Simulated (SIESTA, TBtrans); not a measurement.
**Transport through 9 atomic layers of AlAs(001), As-terminated, between Pd(100) leads (relaxed at zero bias, lead layers held)**

A study of how the conductance of 9 atomic layers of AlAs(001), As-terminated, between Pd(100) leads (relaxed at zero bias, lead layers held) changes with the level of theory. The current runs along the third cell vector; the first and last atoms are layers of the leads.

Main program and level: SIESTA 5.4.2 and TBtrans 5.4.2; PBE, numerical atomic orbitals (DZP), PseudoDojo norm-conserving files converted to PSML; other levels are named step by step, in the first sound run; inputs show where later runs differ.

In doubt: a PseudoDojo file used here is known to give poor structures and forces, which bears on pressures, cells, forces and phonons.

**1. The starting structure**

The cell holds 35 atoms: 26 Pd, 5 As and 4 Al. Its edges and angles: a = 3.940 Å, b = 3.940 Å, c = 38.959 Å, α = 90.0°, β = 90.0°, γ = 90.0°. Regions: left electrode layer, 8 atoms (8 Pd); scattering region, 19 atoms (10 Pd, 5 As and 4 Al); right electrode layer, 8 atoms (8 Pd). The structure's axis is c.

**2. Relaxation with the leads held**

The cell was put together by a script, and a conductance hangs on how the channel binds, so the channel relaxes first, in a cell of fixed length. The input lists the atoms that are held; the electrode layers are among them, since they must match the electrode run.

RELAX.fdf

```
SystemLabel RELAX
NumberOfAtoms 35
NumberOfSpecies 3
%block ChemicalSpeciesLabel
  1 46 Pd
  2 33 As
  3 13 Al
%endblock ChemicalSpeciesLabel
LatticeConstant 1.0 Ang
%block LatticeVectors
  3.940000 0.000000 0.000000
  0.000000 3.940000 0.000000
  0.000000 0.000000 38.959142
%endblock LatticeVectors
AtomicCoordinatesFormat Ang
%block AtomicCoordinatesAndAtomicSpecies
  0.000000 0.000000 0.985000 1
  1.970000 1.970000 0.985000 1
  1.970000 0.000000 2.955000 1
  0.000000 1.970000 2.955000 1
  0.000000 0.000000 4.925000 1
  1.970000 1.970000 4.925000 1
  1.970000 0.000000 6.895000 1
  0.000000 1.970000 6.895000 1
  0.000000 0.000000 8.865000 1
  1.970000 1.970000 8.865000 1
  1.970000 0.000000 10.835000 1
  0.000000 1.970000 10.835000 1
  0.000000 0.000000 12.622372 2
  1.970000 0.000000 14.090422 3
  1.970000 1.970000 15.558472 2
  0.000000 1.970000 17.026521 3
  0.000000 0.000000 18.494571 2
  1.970000 0.000000 19.962621 3
  1.970000 1.970000 21.430670 2
  0.000000 1.970000 22.898720 3
  0.000000 0.000000 24.366770 2
  1.970000 0.000000 26.154142 1
  0.000000 1.970000 26.154142 1
  0.000000 0.000000 28.124142 1
  1.970000 1.970000 28.124142 1
  1.970000 0.000000 30.094142 1
  0.000000 1.970000 30.094142 1
  0.000000 0.000000 32.064142 1
  1.970000 1.970000 32.064142 1
  1.970000 0.000000 34.034142 1
  0.000000 1.970000 34.034142 1
  0.000000 0.000000 36.004142 1
  1.970000 1.970000 36.004142 1
  1.970000 0.000000 37.974142 1
  0.000000 1.970000 37.974142 1
%endblock AtomicCoordinatesAndAtomicSpecies
XC.Functional GGA
XC.Authors PBE
PAO.BasisSize DZP
PAO.EnergyShift 0.01 Ry
PAO.SplitNorm 0.15
Mesh.Cutoff 200 Ry
ElectronicTemperature 1200 K
Spin non-polarized
MaxSCFIterations 100
SCF.MustConverge false
SCF.DM.Tolerance 0.001
SCF.H.Tolerance 0.01 eV
SCF.Mixer.Method Pulay
SCF.Mixer.Weight 0.1
SCF.Mixer.History 8
WriteMullikenPop 1
%block kgrid.MonkhorstPack
  4 0 0 0.0
  0 4 0 0.0
  0 0 1 0.0
%endblock kgrid.MonkhorstPack
Diag.ParallelOverK true
MD.TypeOfRun Broyden
MD.Steps 14
MD.MaxForceTol 0.1 eV/Ang
MD.MaxDispl 0.15 Ang
Geometry.Must.Converge false
WriteForces true
WriteMDXmol true
%block Geometry.Constraints
  atom [1 -- 8]
  atom [28 -- 35]
%endblock Geometry.Constraints
```

Started as:

```
$ OMP_NUM_THREADS=1 mpirun -n 4 siesta RELAX.fdf > relax.out
```

What it wrote:

```text
[set-up: chosen lines alone; mixer, timer, moment and ruler lines and repeats of a warning are left out throughout]
                           *  WELCOME TO SIESTA  *
reinit: Reading from file RELAX.fdf
reinit: System Label: RELAX
Semicore shell(s) with  8 electrons included in the valence for Pd
Semicore shell(s) with 10 electrons included in the valence for As
%block PAO.Basis                 # Define Basis set
# WARNING: This information might be incomplete!
Pd                    5                    # Species label, number of l-shells
 n=4   0   1                         # n, l, Nzeta
   2.568
   1.000
 n=5   0   2                         # n, l, Nzeta
   7.504      5.540
   1.000      1.000
 n=4   1   1                         # n, l, Nzeta
   2.914
   1.000
 n=5   1   1                         # n, l, Nzeta
   7.504
   1.000
 n=4   2   2                         # n, l, Nzeta
   4.908      3.224
   1.000      1.000
As                    4                    # Species label, number of l-shells
 n=4   0   2                         # n, l, Nzeta
   4.878      3.442
   1.000      1.000
 n=4   1   2                         # n, l, Nzeta
   6.330      4.543
   1.000      1.000
 n=3   2   1                         # n, l, Nzeta
   2.547
   1.000
 n=4   2   1                         # n, l, Nzeta
   6.330
   1.000
Al                    2                    # Species label, number of l-shells
 n=3   0   2                         # n, l, Nzeta
   6.130      4.449
   1.000      1.000
 n=3   1   2 P   1                   # n, l, Nzeta, Polarization, NzetaPol
   7.969      5.883
   1.000      1.000
%endblock PAO.Basis
siesta: System type = bulk
initatomlists: Number of atoms, orbitals, and projectors:     35   636   630
redata: Spin configuration                          = none
redata: Mesh Cutoff                                 =   200.0000 Ry
redata: Max. number of SCF Iter                     =      100
Total number of electrons:   555.000000
siesta: k-grid: Number of k-points = 11
  [ 1 -- 8 ]
  [ 28 -- 35 ]
                        Begin Broyden opt. move =      0
Attempting to read DM from file... Failed...
InitMesh: MESH = 36 x 36 x 360 = 466560
InitMesh: Mesh cutoff (required, used) =   200.000   230.736 Ry
[...]
iscf     Eharris(eV)        E_KS(eV)     FreeEng(eV)     dDmax    Ef(eV) dHmax(eV)
   scf:    1  -110222.820888  -110449.769327  -110451.354261  1.319895 -4.760376 46.672150
   scf:    2     -429.178599   -74651.685002   -74653.070981  1.285595 -2.322655**********
   scf:    3  -105916.293947  -110177.745980  -110179.082440  1.278537 -4.487958109.596432
   scf:    4  -110490.507701  -110504.214530  -110505.869308  0.202641 -4.785392  9.632922
   scf:    5  -110471.834818  -110498.011998  -110499.663822  0.051811 -4.793697 24.870288
   scf:    6  -110488.066206  -110500.227952  -110501.879281  0.019513 -4.795300 21.324979
   scf:    7  -110508.149532  -110506.974566  -110508.610614  0.037790 -4.821654 13.132040
   scf:    8  -110509.487218  -110509.483254  -110511.122848  0.040041 -4.861563  7.584424
   scf:    9  -110510.001766  -110510.666809  -110512.306850  0.017979 -4.873733  5.480583
   scf:   10  -110511.973912  -110511.576700  -110513.210401  0.032794 -4.919164  2.614097
   scf:   11  -110511.766241  -110511.738564  -110513.366784  0.017379 -4.946347  0.420146
   scf:   12  -110511.703181  -110511.735573  -110513.363343  0.004011 -4.952031  0.837763
[... 96 or more further cycles, with the geometry moves between them ...]
   scf:    8  -110512.054196  -110512.031399  -110513.616998  0.004394 -4.903154  0.915018
   scf:    9  -110511.999193  -110512.030260  -110513.615465  0.002043 -4.904920  0.921568
   scf:   10  -110512.046018  -110512.039865  -110513.624832  0.000638 -4.906058  0.691979
   scf:   11  -110512.046934  -110512.049511  -110513.634265  0.001206 -4.907449  0.134566
   scf:   12  -110512.048822  -110512.049310  -110513.634371  0.000331 -4.906934  0.093434
   scf:   13  -110512.049411  -110512.049405  -110513.634545  0.000154 -4.907151  0.036370
   scf:   14  -110512.049272  -110512.049356  -110513.634495  0.000088 -4.907185  0.063777
   scf:   15  -110512.049221  -110512.049311  -110513.634570  0.000138 -4.907163  0.022944
   scf:   16  -110512.049158  -110512.049263  -110513.634533  0.000087 -4.907159  0.044747
   scf:   17  -110512.049131  -110512.049221  -110513.634584  0.000125 -4.907203  0.011551
   scf:   18  -110512.049240  -110512.049237  -110513.634581  0.000060 -4.907205  0.012294
   scf:   19  -110512.049143  -110512.049195  -110513.634588  0.000064 -4.907209  0.004119
SCF Convergence by DM+H criterion
max |DM_out - DM_in|         :     0.0000636484
max |H_out - H_in|      (eV) :     0.0041194195
SCF cycle converged after 19 iterations
[...]
siesta: E_KS(eV) =          -110512.0492
[...]
Max    0.082598    constrained
[...]
outcoor: Relaxed atomic coordinates (Ang):
[...]
siesta: Final energy (eV):
siesta:  Band Struct. =  -17501.242653
siesta:       Kinetic =   42589.434972
siesta:       Hartree =  232896.930465
siesta:         Edftu =       0.000000
siesta:       Eso     =       0.000000
siesta:    Ext. field =       0.000000
siesta:         Exch. =  -17283.280496
siesta:         Corr. =   -1029.133004
siesta:     Bulk bias =       0.000000
siesta:   Exch.-corr. =  -18312.413499
siesta:  Ion-electron = -511211.215829
siesta:       Ion-ion =  143525.214697
siesta:       Ekinion =       0.000000
siesta: D3 dispersion =       0.000000
siesta:         Total = -110512.049195
siesta:         Fermi =      -4.907209
[...]
WARNING: BASIS_ENTHALPY and BASIS_HARRIS_ENTHALPY files are deprecated. They will be removed in future releases.
[...]
Job completed
Job completed
```

The job ended after 19 min (4 MPI ranks of Intel Xeon Platinum 8259CL at 2.50GHz (Skylake/Cascade Lake), shared host; peak memory 1.4 GiB).

Relaxation path:

```tsv
step	energy less that of the first step (eV)
1	0.0000
2	-0.1067
3	-0.2843
4	-0.2877
```

The atoms that moved most (Å):

```tsv
atom	dx	dy	dz	length
Pd22	0.000	0.000	-0.110	0.110
Pd12	0.000	0.000	0.109	0.109
As21	0.000	0.000	0.095	0.095
As13	0.000	0.000	-0.093	0.093
Pd9	0.000	0.000	0.036	0.036
Pd24	0.000	0.000	-0.036	0.036
Al20	0.000	0.000	0.018	0.018
Al14	0.000	0.000	-0.018	0.018
```

The relaxed structure:

```xyz
35
Lattice="3.9400 0.0000 0.0000 0.0000 3.9400 0.0000 0.0000 0.0000 38.9591" Properties=species:S:1:pos:R:3 pbc="T T T"
Pd    0.0000    0.0000    0.9850
Pd    1.9700    1.9700    0.9850
Pd    1.9700    0.0000    2.9550
Pd    0.0000    1.9700    2.9550
Pd    0.0000    0.0000    4.9250
Pd    1.9700    1.9700    4.9250
Pd    1.9700    0.0000    6.8950
Pd    0.0000    1.9700    6.8950
Pd    0.0000    0.0000    8.9008
Pd    1.9700    1.9700    8.8505
Pd    1.9700    0.0000   10.8275
Pd    0.0000    1.9700   10.9444
As    0.0000    0.0000   12.5297
Al    1.9700    0.0000   14.0728
As    1.9700    1.9700   15.5504
Al    0.0000    1.9700   17.0269
As    0.0000    0.0000   18.4951
Al    1.9700    0.0000   19.9629
As    1.9700    1.9700   21.4395
Al    0.0000    1.9700   22.9168
As    0.0000    0.0000   24.4614
Pd    1.9700    0.0000   26.0440
Pd    0.0000    1.9700   26.1616
Pd    0.0000    0.0000   28.0886
Pd    1.9700    1.9700   28.1380
Pd    1.9700    0.0000   30.1011
Pd    0.0000    1.9700   30.0886
Pd    0.0000    0.0000   32.0641
Pd    1.9700    1.9700   32.0641
Pd    1.9700    0.0000   34.0341
Pd    0.0000    1.9700   34.0341
Pd    0.0000    0.0000   36.0041
Pd    1.9700    1.9700   36.0041
Pd    1.9700    0.0000   37.9741
Pd    0.0000    1.9700   37.9741
```

Numbers from this step:

```yaml
free_energy: -110513.6346 eV
fermi_energy: -4.907 eV
orbitals: 636
largest_force_component_on_a_free_atom: 0.08260 eV/Å
geometry_steps: 5
```

The path lists 4 of the run's 5 geometries; the energy of the last one is missing from the table. From the first geometry to the last the energy changes by -0.300 eV.

**3. The electrode**

This step: PBE, numerical atomic orbitals (DZP), PseudoDojo norm-conserving files converted to PSML; periodic bulk run (SIESTA 5.4.2).

System of this step: principal layer of the lead. The cell holds 8 atoms: 8 Pd. Its edges and angles: a = 3.940 Å, b = 3.940 Å, c = 7.880 Å, α = 90.0°, β = 90.0°, γ = 90.0°. The structure's axis is c.

First the electrode alone: a periodic run of one principal layer, saved for the self-energies. Its Fermi level is the reference for all that follows.

ELEC.fdf

```
SystemLabel ELEC
NumberOfAtoms 8
NumberOfSpecies 3
%block ChemicalSpeciesLabel
  1 46 Pd
  2 33 As
  3 13 Al
%endblock ChemicalSpeciesLabel
LatticeConstant 1.0 Ang
%block LatticeVectors
  3.940000 0.000000 0.000000
  0.000000 3.940000 0.000000
  0.000000 0.000000 7.880000
%endblock LatticeVectors
AtomicCoordinatesFormat Ang
%block AtomicCoordinatesAndAtomicSpecies
  0.000000 0.000000 0.985000 1
  1.970000 1.970000 0.985000 1
  1.970000 0.000000 2.955000 1
  0.000000 1.970000 2.955000 1
  0.000000 0.000000 4.925000 1
  1.970000 1.970000 4.925000 1
  1.970000 0.000000 6.895000 1
  0.000000 1.970000 6.895000 1
%endblock AtomicCoordinatesAndAtomicSpecies
XC.Functional GGA
XC.Authors PBE
PAO.BasisSize DZP
PAO.EnergyShift 0.01 Ry
PAO.SplitNorm 0.15
Mesh.Cutoff 300 Ry
ElectronicTemperature 300 K
Spin non-polarized
MaxSCFIterations 200
SCF.MustConverge true
SCF.DM.Tolerance 0.0001
SCF.H.Tolerance 0.001 eV
SCF.Mixer.Method Pulay
SCF.Mixer.Weight 0.05
SCF.Mixer.History 10
WriteMullikenPop 1
%block kgrid.MonkhorstPack
  8 0 0 0.0
  0 8 0 0.0
  0 0 12 0.0
%endblock kgrid.MonkhorstPack
Diag.ParallelOverK true
TS.HS.Save true
TS.DE.Save true
```

Started as:

```
$ OMP_NUM_THREADS=1 mpirun -n 4 siesta ELEC.fdf > periodic.lead.out
```

What it wrote:

```text
[set-up: chosen lines alone; mixer, timer, moment and ruler lines and repeats of a warning are left out throughout]
                           *  WELCOME TO SIESTA  *
reinit: Reading from file ELEC.fdf
reinit: System Label: ELEC
Semicore shell(s) with  8 electrons included in the valence for Pd
Semicore shell(s) with 10 electrons included in the valence for As
%block PAO.Basis                 # Define Basis set
# WARNING: This information might be incomplete!
Pd                    5                    # Species label, number of l-shells
 n=4   0   1                         # n, l, Nzeta
   2.568
   1.000
 n=5   0   2                         # n, l, Nzeta
   7.504      5.540
   1.000      1.000
 n=4   1   1                         # n, l, Nzeta
   2.914
   1.000
 n=5   1   1                         # n, l, Nzeta
   7.504
   1.000
 n=4   2   2                         # n, l, Nzeta
   4.908      3.224
   1.000      1.000
As                    4                    # Species label, number of l-shells
 n=4   0   2                         # n, l, Nzeta
   4.878      3.442
   1.000      1.000
 n=4   1   2                         # n, l, Nzeta
   6.330      4.543
   1.000      1.000
 n=3   2   1                         # n, l, Nzeta
   2.547
   1.000
 n=4   2   1                         # n, l, Nzeta
   6.330
   1.000
Al                    2                    # Species label, number of l-shells
 n=3   0   2                         # n, l, Nzeta
   6.130      4.449
   1.000      1.000
 n=3   1   2 P   1                   # n, l, Nzeta, Polarization, NzetaPol
   7.969      5.883
   1.000      1.000
%endblock PAO.Basis
siesta: System type = bulk
initatomlists: Number of atoms, orbitals, and projectors:      8   152   144
redata: Spin configuration                          = none
redata: Mesh Cutoff                                 =   300.0000 Ry
redata: Max. number of SCF Iter                     =      200
Total number of electrons:   144.000000
siesta: k-grid: Number of k-points = 424
Attempting to read DM from file... Failed...
InitMesh: MESH = 48 x 48 x 90 = 207360
InitMesh: Mesh cutoff (required, used) =   300.000   360.524 Ry
[...]
iscf     Eharris(eV)        E_KS(eV)     FreeEng(eV)     dDmax    Ef(eV) dHmax(eV)
   scf:    1   -29450.066745   -29485.292288   -29485.331885  0.466571 -4.824968  2.659064
   scf:    2   -29486.029107   -29485.668581   -29485.708199  0.018758 -4.911695  2.321378
   scf:    3   -29487.309479   -29486.851104   -29486.894308  0.125806 -5.512921  0.027051
   scf:    4   -29486.844147   -29486.848241   -29486.892102  0.005801 -5.543916  0.088212
   scf:    5   -29486.850481   -29486.850116   -29486.894755  0.006351 -5.534620  0.002425
   scf:    6   -29486.848280   -29486.849372   -29486.894193  0.002843 -5.549142  0.050518
   scf:    7   -29486.850559   -29486.850156   -29486.894754  0.002949 -5.534422  0.003205
   scf:    8   -29486.850126   -29486.850141   -29486.894756  0.000171 -5.535404  0.000373
mix: Pulay -- inversion failed, > SVD [rank/size] 4 / 7
   scf:    9   -29486.850151   -29486.850146   -29486.894756  0.000036 -5.535517  0.000169
SCF Convergence by DM+H criterion
max |DM_out - DM_in|         :     0.0000364097
max |H_out - H_in|      (eV) :     0.0001686505
SCF cycle converged after 9 iterations
[...]
siesta: E_KS(eV) =           -29486.8501
[...]
Max    0.006461    constrained
[...]
siesta: Final energy (eV):
siesta:  Band Struct. =   -4726.572083
siesta:       Kinetic =    9874.526494
siesta:       Hartree =    5747.681125
siesta:         Edftu =       0.000000
siesta:       Eso     =       0.000000
siesta:    Ext. field =       0.000000
siesta:         Exch. =   -4340.853570
siesta:         Corr. =    -261.008607
siesta:     Bulk bias =       0.000000
siesta:   Exch.-corr. =   -4601.862176
siesta:  Ion-electron =  -22291.705190
siesta:       Ion-ion =  -18215.490399
siesta:       Ekinion =       0.000000
siesta: D3 dispersion =       0.000000
siesta:         Total =  -29486.850146
siesta:         Fermi =      -5.535517
[...]
WARNING: BASIS_ENTHALPY and BASIS_HARRIS_ENTHALPY files are deprecated. They will be removed in future releases.
[...]
Mulliken Atomic Populations:
Atom #   charge [q] valence [e]  Species
     1     0.000000   18.000000  Pd
     2     0.000000   18.000000  Pd
     3     0.000000   18.000000  Pd
     4     0.000000   18.000000  Pd
     5    -0.000000   18.000000  Pd
     6    -0.000000   18.000000  Pd
     7    -0.000000   18.000000  Pd
     8    -0.000000   18.000000  Pd
--------------------
 Total    -0.000000
[...]
Job completed
Job completed
```

Run time: 60 s. Hardware: 4 MPI ranks; peak memory 0.92 GiB.

Numbers from this step:

* free energy: -29486.8948 eV
* Fermi energy: -5.536 eV
* orbitals: 152
* largest coupling past the next principal layer: 0 eV

SIESTA lists orbital radii in bohr. The longest on the lead's atoms, 7.50 bohr, is 3.97 Å, so two such orbitals overlap up to 7.94 Å; the nearest atoms of layers two apart are 10.05 Å apart. The projectors of the pseudopotentials let the Hamiltonian reach a little farther than the overlap.

A principal layer may touch only the next one. The stored Hamiltonian has no element past the next layer.

(Continued in part 2 of 3.)

[Logs are printed without paths, hosts, clocks, repeated set-up lines and the standing remarks that a program may print on its own settings, such as how far it seeks lower states.]

[Hosts, paths, dates, database ids (printed as entryN), source tags and the programs' standing remarks are cut or masked in the printed files.]

[The hand estimate by Mott's formula is printed only where it lies within 25 % of the full integral.]
